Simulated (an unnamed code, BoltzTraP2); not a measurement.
## Strain and the band edges of LiTlI2 (invented, CuAu-ordered zincblende type)

Wanted: volume and shear deformation potentials of LiTlI2 (invented, CuAu-ordered zincblende type), with elastic constants from the same runs. The cell was relaxed beforehand at this level; its volume lies 14.2 % over that of the starting entry.

Method: DFT LDA, scalar-relativistic, plane waves, PAW, in the unnamed code.

## Step 1: The structure

It takes space group P-4m2 (No. 115, tetragonal). The conventional cell has a = 4.575 Å, b = 4.575 Å, c = 7.585 Å, α = 90.00°, β = 90.00°, γ = 90.00°. Li has 4 I at 2.71 Å nearest. Nearest to Tl lie 4 I at 3.27 Å. I has 2 Li at 2.71 Å and 2 Tl at 3.27 Å nearest. Farther neighbours and most contacts between anions are not listed.

## Step 2: Tight relaxation

The runs that follow take small differences, which need a base closer to rest than an ordinary relaxation gives.

input.yaml

```yaml
crystal:
  lattice:
    - [4.5752650937, 0.0, 0.0]
    - [0.0, 4.5752650937, 0.0]
    - [0.0, 0.0, 7.5851578305]
  atoms:
    - { symbol: Li, position: [0.0, 0.0, 0.0] }
    - { symbol: Tl, position: [0.5, 0.5, 0.5] }
    - { symbol: I, position: [0.0, 0.5, 0.191471167] }
    - { symbol: I, position: [0.5, 0.0, 0.808528833] }
kpoints:
  mp_grid: { grid: [6, 6, 4] }
hamiltonian:
  xc: lda
scf:
  occupations: { method: fixed }
output:
  forces: true
  stress: true
  eigenvalues: true
relax:
  adjacent_minimum: "off"
  f_tol: 0.001
  max_steps: 60
  cell: { stress_tol: 0.01 }
```

Launch:

```sh
dft run input.yaml --threads 2 --pin off --max-ram 5120MiB --backend cpu --events-out ev --progress --plain --runs-dir out
```

Numbers of over 12 decimals in the logs are rounded to 6 here.

What it wrote:

```text
Engine: dft, aarch64-unknown-linux-gnu
Pseudopotentials: kind: paw
Pseudopotential: Li, paw, valence charge 3, recommended cutoff 420 eV (normal), Li.paw
Pseudopotential: Tl, paw, valence charge 13, recommended cutoff 420 eV (normal), Tl.paw
Pseudopotential: I, paw, valence charge 17, recommended cutoff 420 eV (normal), I.paw
Functional definition: SPW92
  exchange = slater_x
[...]
F+E_penalty+E_count = -26063.00769080 eV   max|allowed force component| = 4.488e-4 eV/Å   (the final SCF, on the basis selected at the relaxed cell)
  cell:  # Å, volume = 158.7008 Å³
    - [4.574672, 0.0, 0]
    - [0.0, 4.574672, 0.0]
    - [0, 0.0, 7.583316]
  atoms:
    - { symbol: Li, position: [0, 0.0, 0] }
    - { symbol: Tl, position: [0.5, 0.5, 0.500000] }
    - { symbol: I, position: [0, 0.5, 0.191446] }
    - { symbol: I, position: [0.5, 0.0, 0.808554] }
[key lines of the parts left out:]
SCF converged after 5 iterations
Free energy (F): -26063.007691 eV
Fermi energy:    3.259158 eV
P = ⅓ Tr σ = -0.0025 GPa (-0.025 kbar)
```

It took 20 s on 2 threads of Arm Neoverse V2, shared host; peak memory 0.43 GiB.

Little changed from the start: no atom moved by 0.005 Å and no cell edge by 0.1 %.

Numbers from this step:

```yaml
free_energy: -26063.0077 eV
pressure: -0.002538 GPa
energy_per_atom: -6515.7519 eV
volume_per_atom: 39.68 Å³
vbm_k: 0, 0, -0.5
cbm_k: -0.5, -0.5, 0
gap_on_the_ground_state_mesh: 2.263 eV
direct_gap_on_the_ground_state_mesh: 2.821 eV
```

## Step 3: Curvature at the band edges

Central differences along 13 directions give the curvature at each extremum. Two step lengths are used, which the caption names.

input.yaml

```yaml
crystal:
  lattice:
    - [4.5746715792, 0.0, 0.0]
    - [0.0, 4.5746715792, 0.0]
    - [0.0, 0.0, 7.5833157565]
  atoms:
    - { symbol: Li, position: [0.0, 0.0, 0.0] }
    - { symbol: Tl, position: [0.5, 0.5, 0.5] }
    - { symbol: I, position: [0.0, 0.5, 0.1914459078] }
    - { symbol: I, position: [0.5, 0.0, 0.8085540922] }
kpoints:
  mp_grid: { grid: [6, 6, 4] }
hamiltonian:
  xc: lda
scf:
  occupations: { method: gaussian, width: 0.01 }
  n_extra_bands: 10
output:
  eigenvalues: true
  eigenstates:
    kpoints:
      - [-0.5, -0.5, 0.0]
      - [-0.494175347, -0.5, 0.0]
      - [-0.5, -0.494175347, 0.0]
      - [-0.5, -0.5, 0.009655378]
      - [-0.495881349, -0.495881349, 0.0]
      - [-0.495881349, -0.504118651, 0.0]
      - [-0.495881349, -0.5, 0.006827383]
      - [-0.495881349, -0.5, -0.006827383]
      [... 257 more points cut here ...]
checkpoint:
  read: start.run
  write: ck
  compress: false
  write_wavefunctions: false
  write_every: 100000
```

What it wrote:

```text
[...]
Crystal: 4 atoms, lattice volume = 158.701 Å³
Basis set: ecut = 420 eV, 3113 PW (Γ)
Bands: 35, of which v1, the nominal top of the filled ones, is band 25 counted from 1 (24 counted from 0)
Symmetry: 8 space group operations
[...]
k-points: 30 of 144 (time reversal used)
[...]
--- Band table (eV; the first three rows and the last of 30) ---
  k-point 0: bands = [... 21 lower, 1.7365, 2.1422, 2.4008, 2.4008, 6.5951, 7.4208, 7.4208, 7.6160, ... 6 higher]
  k-point 1: bands = [... 21 lower, 1.5516, 2.3007, 2.3007, 2.8141, 6.4021, 7.3592, 7.6034, 7.6034, ... 6 higher]
  k-point 2: bands = [... 21 lower, 1.6367, 2.1811, 2.1811, 3.2592, 6.0801, 7.3204, 7.8149, 7.8149, ... 6 higher]
  k-point 29: bands = [... 21 lower, 1.1710, 1.1710, 1.1847, 3.1428, 6.3035, 6.3035, 7.6739, 8.1895, ... 6 higher]
[key lines of the parts left out:]
SCF converged after 3 iterations
Free energy (F): -26063.007691 eV
Fermi energy:    4.390501 eV
```

Wall time 70 s (2 threads); peak memory 0.87 GiB.

This step gave:

```yaml
gap: 2.263 eV
least_direct_gap_at_the_extrema: 2.821 eV
```

Principal masses from central differences at 0.008 and 0.03 1/Å; none where several bands meet, where no mass tensor could be fitted or where the gap at the point is too small for a parabola. Band extrema:

```csv
band,point,k1,k2,k3,valleys in the zone,degeneracy,E - E_VBM (eV),direct gap there (eV),m1 (m_e),m2 (m_e),m3 (m_e),DOS mass of one valley (m_e),conductivity mass (m_e),non-parabolicity (1/eV)
conduction,M,-0.5,-0.5,0,1,2,2.263,3.321,-,-,-,-,-,-
conduction,R,0,-0.5,-0.5,2,1,2.428,3.438,0.598,0.638,1.24,0.779,0.741,-
conduction,Z,0,0,-0.5,1,1,2.821,2.821,0.312,0.312,0.356,0.326,0.325,-
valence,Z,0,0,-0.5,1,1,0,2.821,0.305,2.35,2.35,1.19,0.727,-
valence,X,0,-0.5,0,2,1,-0.0039,2.854,0.294,1.58,2.08,0.989,0.664,-
```

The refined gap is 2.263 eV, within a few meV of the value on the ground-state mesh. Spin–orbit coupling is left out, and with these heavy atoms it can move the edges and change the masses.

## Step 4: Strained cell: uniform, +0.5 %

Uniform scaling of the cell gives the volume potentials and the stiffness against it.

The cell differs from the one that the last finished run ended in (a 4.575 → 4.598 Å, b 4.575 → 4.598 Å, c 7.583 → 7.621 Å).

input.yaml

```yaml
crystal:
  lattice:
    - [4.5975449371, 0.0, 0.0]
    - [0.0, 4.5975449371, 0.0]
    - [0.0, 0.0, 7.6212323353]
  atoms:
    - { symbol: Li, position: [0.0, 0.0, 0.0] }
    - { symbol: Tl, position: [0.5, 0.5, 0.5] }
    - { symbol: I, position: [0.0, 0.5, 0.1914459078] }
    - { symbol: I, position: [0.5, 0.0, 0.8085540922] }
kpoints:
  mp_grid: { grid: [6, 6, 4] }
hamiltonian:
  xc: lda
scf:
  occupations: { method: gaussian, width: 0.01 }
  n_extra_bands: 8
output:
  forces: true
  stress: true
  eigenvalues: true
  eigenstates:
    kpoints:
      - [0.5, 0.5, 0.0]
      - [0.0, 0.5, 0.5]
      - [0.5, 0.0, 0.5]
      - [0.0, 0.0, 0.5]
      - [0.0, 0.0, 0.5]
  write_potential: true
  volumetric_format: npy
relax:
  adjacent_minimum: "off"
  f_tol: 0.002
  max_steps: 30
```

What it wrote:

```text
[...]
k-point 29: bands = [... 21 lower, 1.0695, 1.0695, 1.0807, 2.9877, 6.1627, 6.1627, 7.5353, 8.0533, ... 4 higher]
--- Relaxed structure (3 steps of the walk, 3 accepted, 0 SCFs on fresh bases) ---
  F+E_penalty+E_count = -26063.00591734 eV   max|allowed force component| = 4.162e-5 eV/Å
  atoms:
    - { symbol: Li, position: [0, 0.0, 0] }
    - { symbol: Tl, position: [0.500000, 0.500000, 0.5] }
    - { symbol: I, position: [0, 0.500000, 0.192112] }
    - { symbol: I, position: [0.500000, 0.0, 0.807888] }
[key lines of the parts left out:]
SCF converged after 3 iterations
Free energy (F): -26063.005917 eV
Fermi energy:    4.251230 eV
P = ⅓ Tr σ = -0.2315 GPa (-2.315 kbar)
```

Elapsed: 23 s, on 2 threads; peak memory 0.44 GiB; 45 s of CPU time.

Relaxation path:

```csv
step,energy less that of the first step (eV),largest force component (eV/Å)
1,0.0000,0.0169
2,-0.0001,0.0023
3,-0.0001,0.0000
```

The run keeps the 8 symmetry operations that it works with, so distortions that break them were not tested.

Final coordinates:

```xyz
4
Lattice="4.5975 0.0000 0.0000 0.0000 4.5975 0.0000 0.0000 0.0000 7.6212" Properties=species:S:1:pos:R:3 pbc="T T T"
Li    0.0000    0.0000    0.0000
Tl    2.2988    2.2988    3.8106
I     0.0000    2.2988    1.4641
I     2.2988    0.0000    6.1571
```

From the run's Fermi level; bands 1 to 25 are filled. Levels at the listed points:

```csv
k1,k2,k3,band 23 (eV),band 24 (eV),band 25 (eV),band 26 (eV),band 27 (eV),band 28 (eV)
0.5,0.5,0,-3.098,-3.087,-2.17,1.153,1.153,3.801
0,0.5,0.5,-2.475,-2.33,-2.13,1.306,3.366,3.38
0.5,0,0.5,-2.475,-2.33,-2.13,1.306,3.366,3.38
0,0,0.5,-2.198,-2.198,-1.153,1.68,2.943,3.395
0,0,0.5,-2.198,-2.198,-1.153,1.68,2.943,3.395
```

The pressure is -0.23 GPa.

First to last step the energy falls by 0.000 eV; the largest move, 0.005 Å, is that of I3 and 1 other atom alike.

## Step 5: Strained cell: uniform, -0.5 %

The same strain reversed: the difference of the two runs gives the linear term.

The cell differs from the one that the last finished run ended in (a 4.598 → 4.552 Å, b 4.598 → 4.552 Å, c 7.621 → 7.545 Å).

input.yaml: that of step 4 with these lines changed.

```diff
@@ -2,5 +2,5 @@
   lattice:
-    - [4.5975449371, 0.0, 0.0]
-    - [0.0, 4.5975449371, 0.0]
-    - [0.0, 0.0, 7.6212323353]
+    - [4.5517982213, 0.0, 0.0]
+    - [0.0, 4.5517982213, 0.0]
+    - [0.0, 0.0, 7.5453991778]
   atoms:
```

What it wrote:

```text
[...]
Crystal: 4 atoms, lattice volume = 156.332 Å³
Basis set: ecut = 420 eV, 3065 PW (Γ)
Bands: 33, of which v1, the nominal top of the filled ones, is band 25 counted from 1 (24 counted from 0)
Symmetry: 8 space group operations
[...]
k-points: 30 of 144 (time reversal used)
[...]
k-point 29: bands = [... 21 lower, 1.2745, 1.2745, 1.2907, 3.3020, 6.4478, 6.4478, 7.8156, 8.3282, ... 4 higher]
--- Relaxed structure (3 steps of the walk, 3 accepted, 0 SCFs on fresh bases) ---
  F+E_penalty+E_count = -26063.00591480 eV   max|allowed force component| = 1.285e-5 eV/Å
  atoms:
    - { symbol: Li, position: [0, 0.0, 0.0] }
    - { symbol: Tl, position: [0.5, 0.5, 0.5] }
    - { symbol: I, position: [0, 0.5, 0.190827] }
    - { symbol: I, position: [0.5, 0.0, 0.809173] }
[key lines of the parts left out:]
SCF converged after 4 iterations
Free energy (F): -26063.005915 eV
Fermi energy:    4.533075 eV
P = ⅓ Tr σ = 0.2447 GPa (2.447 kbar)
```

The job ended after 23 s (2 threads; peak memory 0.44 GiB; 45 s of CPU time).

Hardly anything moved in the relaxation; the energy changed by under 0.2 meV an atom.

From the run's Fermi level; bands 1 to 25 are filled. Levels at the listed points:

```csv
k1,k2,k3,band 23 (eV),band 24 (eV),band 25 (eV),band 26 (eV),band 27 (eV),band 28 (eV)
0.5,0.5,0,-3.168,-3.155,-2.209,1.109,1.109,3.782
0,0.5,0.5,-2.521,-2.356,-2.154,1.287,3.412,3.436
0.5,0,0.5,-2.521,-2.356,-2.154,1.287,3.412,3.436
0,0,0.5,-2.221,-2.221,-1.109,1.699,2.916,3.454
0,0,0.5,-2.221,-2.221,-1.109,1.699,2.916,3.454
```

The pressure is 0.24 GPa.

## Step 6: Strained cell: along x, +0.5 %

A stretch along x gives the potentials and stresses for that axis.

The cell differs from the one that the last finished run ended in (a 4.552 → 4.598 Å, b 4.552 → 4.575 Å, c 7.545 → 7.583 Å).

input.yaml: that of step 5 with these lines changed.

```diff
@@ -2,5 +2,5 @@
   lattice:
-    - [4.5517982213, 0.0, 0.0]
-    - [0.0, 4.5517982213, 0.0]
-    - [0.0, 0.0, 7.5453991778]
+    - [4.5975449371, 0.0, 0.0]
+    - [0.0, 4.5746715792, 0.0]
+    - [0.0, 0.0, 7.5833157565]
   atoms:
```

What it wrote:

```text
[...]
Crystal: 4 atoms, lattice volume = 159.494 Å³
Basis set: ecut = 420 eV, 3129 PW (Γ)
Bands: 33, of which v1, the nominal top of the filled ones, is band 25 counted from 1 (24 counted from 0)
Symmetry: 4 space group operations
[...]
k-points: 48 of 144 (time reversal used)
[...]
--- Relaxed structure (4 steps of the walk, 4 accepted, 0 SCFs on fresh bases) ---
  F+E_penalty+E_count = -26063.00748607 eV   max|allowed force component| = 7.021e-5 eV/Å
  atoms:
    - { symbol: Li, position: [0.0, 0.0, -0.000458515] }
    - { symbol: Tl, position: [0.500000, 0.500000, 0.499685] }
    - { symbol: I, position: [0.0, 0.500000, 0.191905] }
    - { symbol: I, position: [0.500000, 0.0, 0.808868] }
[key lines of the parts left out:]
SCF converged after 4 iterations
Free energy (F): -26063.007486 eV
Fermi energy:    4.344186 eV
P = ⅓ Tr σ = -0.0720 GPa (-0.720 kbar)
```

Elapsed: 45 s, on 2 threads; peak memory 0.5 GiB.

Hardly anything moved in the relaxation; the energy changed by under 0.2 meV an atom.

From the run's Fermi level; bands 1 to 25 are filled. Levels at the listed points:

```csv
k1,k2,k3,band 23 (eV),band 24 (eV),band 25 (eV),band 26 (eV),band 27 (eV),band 28 (eV)
0.5,0.5,0,-3.118,-3.108,-2.181,1.131,1.151,3.797
0,0.5,0.5,-2.507,-2.341,-2.153,1.304,3.361,3.39
0.5,0,0.5,-2.486,-2.334,-2.134,1.313,3.389,3.405
0,0,0.5,-2.221,-2.197,-1.138,1.685,2.933,3.395
0,0,0.5,-2.221,-2.197,-1.138,1.685,2.933,3.395
```

## Step 7: Strained cell: along x, -0.5 %

The opposite sign, so that central differences cancel the even orders.

The cell differs from the one that the last finished run ended in (a 4.598 → 4.552 Å).

input.yaml: that of step 6 with these lines changed.

```diff
@@ -2,3 +2,3 @@
   lattice:
-    - [4.5975449371, 0.0, 0.0]
+    - [4.5517982213, 0.0, 0.0]
     - [0.0, 4.5746715792, 0.0]
```

What it wrote:

```text
[...]
Crystal: 4 atoms, lattice volume = 157.907 Å³
Basis set: ecut = 420 eV, 3081 PW (Γ)
Bands: 33, of which v1, the nominal top of the filled ones, is band 25 counted from 1 (24 counted from 0)
Symmetry: 4 space group operations
[...]
k-points: 48 of 144 (time reversal used)
[...]
k-point 47: bands = [... 21 lower, 1.2054, 1.2073, 1.2174, 3.1879, 6.3289, 6.3578, 7.7142, 8.2215, ... 4 higher]
--- Relaxed structure (5 steps of the walk, 5 accepted, 0 SCFs on fresh bases) ---
  F+E_penalty+E_count = -26063.00749489 eV   max|allowed force component| = 1.580e-4 eV/Å
  atoms:
    - { symbol: Li, position: [0.0, 0, 0.000466812] }
    - { symbol: Tl, position: [0.5, 0.500000, 0.500321] }
    - { symbol: I, position: [0.0, 0.500000, 0.191017] }
    - { symbol: I, position: [0.5, 0, 0.808196] }
[key lines of the parts left out:]
SCF converged after 2 iterations
Free energy (F): -26063.007495 eV
Fermi energy:    4.431397 eV
P = ⅓ Tr σ = 0.0690 GPa (0.690 kbar)
```

It took 53 s on 2 threads; peak memory 0.49 GiB.

Hardly anything moved in the relaxation; the energy changed by under 0.2 meV an atom.

From the run's Fermi level; bands 1 to 25 are filled. Levels at the listed points:

```csv
k1,k2,k3,band 23 (eV),band 24 (eV),band 25 (eV),band 26 (eV),band 27 (eV),band 28 (eV)
0.5,0.5,0,-3.141,-3.128,-2.191,1.118,1.138,3.792
0,0.5,0.5,-2.482,-2.34,-2.124,1.295,3.425,3.432
0.5,0,0.5,-2.504,-2.346,-2.144,1.285,3.396,3.415
0,0,0.5,-2.216,-2.191,-1.119,1.701,2.932,3.424
0,0,0.5,-2.216,-2.191,-1.119,1.701,2.932,3.424
```

## Step 8: Strained cell: along z, +0.5 %

A stretch along z gives the potentials and stresses for that axis.

The cell differs from the one that the last finished run ended in (a 4.552 → 4.575 Å, c 7.583 → 7.621 Å).

input.yaml: that of step 7 with these lines changed.

```diff
@@ -2,5 +2,5 @@
   lattice:
-    - [4.5517982213, 0.0, 0.0]
+    - [4.5746715792, 0.0, 0.0]
     - [0.0, 4.5746715792, 0.0]
-    - [0.0, 0.0, 7.5833157565]
+    - [0.0, 0.0, 7.6212323353]
   atoms:
```

What it wrote:

```text
[...]
Crystal: 4 atoms, lattice volume = 159.494 Å³
Basis set: ecut = 420 eV, 3129 PW (Γ)
Bands: 33, of which v1, the nominal top of the filled ones, is band 25 counted from 1 (24 counted from 0)
Symmetry: 8 space group operations
[...]
k-points: 30 of 144 (time reversal used)
[...]
k-point 29: bands = [... 21 lower, 1.1389, 1.1389, 1.1450, 3.0758, 6.2403, 6.2403, 7.6140, 8.1299, ... 4 higher]
--- Relaxed structure (3 steps of the walk, 3 accepted, 0 SCFs on fresh bases) ---
  F+E_penalty+E_count = -26063.00734483 eV   max|allowed force component| = 4.145e-5 eV/Å
  atoms:
    - { symbol: Li, position: [0, 0.0, 0.0] }
    - { symbol: Tl, position: [0.5, 0.5, 0.500000] }
    - { symbol: I, position: [0, 0.5, 0.191993] }
    - { symbol: I, position: [0.5, 0.0, 0.808007] }
[key lines of the parts left out:]
SCF converged after 3 iterations
Free energy (F): -26063.007345 eV
Fermi energy:    4.340628 eV
P = ⅓ Tr σ = -0.0980 GPa (-0.980 kbar)
```

Wall time 23 s (2 threads); peak memory 0.44 GiB.

From the run's Fermi level; bands 1 to 25 are filled. Levels at the listed points:

```csv
k1,k2,k3,band 23 (eV),band 24 (eV),band 25 (eV),band 26 (eV),band 27 (eV),band 28 (eV)
0.5,0.5,0,-3.124,-3.111,-2.183,1.137,1.137,3.793
0,0.5,0.5,-2.475,-2.339,-2.124,1.284,3.398,3.402
0.5,0,0.5,-2.475,-2.339,-2.124,1.284,3.398,3.402
0,0,0.5,-2.196,-2.196,-1.137,1.693,2.938,3.421
0,0,0.5,-2.196,-2.196,-1.137,1.693,2.938,3.421
```

(Part 1 of 2 ends here.)

[Launcher and loader lines and one remark on files are left out of these logs.]

[Logs are printed without paths, hosts, clocks, repeated set-up lines and the standing remarks that a program may print on its own settings, such as how far it seeks lower states.]

[Hosts, paths, dates, database ids (printed as entryN), source tags and the programs' standing remarks are cut or masked in the printed files.]
